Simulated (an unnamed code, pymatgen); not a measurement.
## Indexing a powder pattern

Radiation: neutrons of λ = 1.494 Å. One phase. It contains W, Co and Al. Its calculated density is 11.53 g/cm³.

The pattern is calculated, not measured: kinematic powder neutron diffraction, constant wavelength, bound coherent scattering lengths of natural elements, Lorentz factor 1/(sin² θ cos θ), nuclear scattering alone (pymatgen; no thermal factor). Listed are lines of intensity 1 or more between 10° and 65°.

2θ in degrees (relative intensity): 20.435 (1.2), 22.554 (1.0), 26.577 (1.8), 29.582 (28), 34.436 (7.0), 37.518 (100), 38.362 (36), 41.558 (52), 42.151 (48), 44.020 (91), 46.046 (23), 49.170 (46), 55.519 (1.1), 58.724 (15), 61.407 (5.2), 61.433 (11), 63.725 (26), 64.028 (31), 64.186 (4.7), 64.302 (23)

Find the lattice, the cell and the symmetry.

A cell with orthorhombic axes accounts for every line: 1/d² = h²/a² + k²/b² + l²/c². Least squares over the listed lines gives 1/a² = 0.077548, 1/b² = 0.039256 and 1/c² = 0.017132 Å⁻².

```
2θ (°)  1/d² obs  hkl  1/d² calc
20.435   0.05639  011    0.05639
22.554   0.06853  002    0.06853
26.577   0.09468  101    0.09468
29.582   0.11680  110    0.11680
34.436   0.15702  020    0.15702
37.518   0.18534  112    0.18533
38.362   0.19345  013    0.19345
41.558   0.22555  022    0.22555
42.151   0.23174  103    0.23174
44.020   0.25170  121    0.25170
46.046   0.27412  004    0.27412
49.170   0.31019  200    0.31019
55.519   0.38876  123    0.38876
58.724   0.43085  130    0.43085
61.407   0.46721  220    0.46721
61.433   0.46757  015    0.46757
63.725   0.49938  132    0.49938
64.028   0.50364  213    0.50364
64.186   0.50586  105    0.50586
64.302   0.50749  033    0.50749
```

Cell: a = 3.5910 Å, b = 5.0472 Å, c = 7.6399 Å; volume 138.5 Å³. The axes may be named in another order, which changes the symbols below.

All indices obey h+k+l=2n, so the lattice is body-centred (I). The space group sets no further condition on zones or rows. Absences alone leave I222, I2_12_12_1, I2mm, Im2m, Imm2 and Immm; intensities must choose among them.

The cell's mass is ρV/1.6605 = 961 u, which 2 × Al2CoW2 (480.58 u each) matches.

The structure behind the pattern is Al2CoW2 in Immm (no. 71):

```
site  atom    x       y       z
  4j     W    0     1/2  0.2019
  2a    Co    0       0       0
  4h    Al  1/2  0.7368       0
```

A made-up structure: cell and coordinates come from a PBEsol relaxation of a made-up starting structure.

Wall times of the underlying runs (Al2CoW2), all on 4 threads of AMD EPYC 7B13 (Zen 3), shared host:

| program | run | level | atoms | k-mesh | cutoff | wall time |
| --- | --- | --- | --- | --- | --- | --- |
| pymatgen | neutron powder pattern | – | – | – | – | 1.6 s |
| unnamed code | cell relaxation | PBEsol, spin-polarised | 5 | 9×9×9 | 420 eV | 48 s |

[Logs are printed without paths, hosts, clocks, repeated set-up lines and the standing remarks that a program may print on its own settings, such as how far it seeks lower states.]

[A formula made up here can match a known compound.]
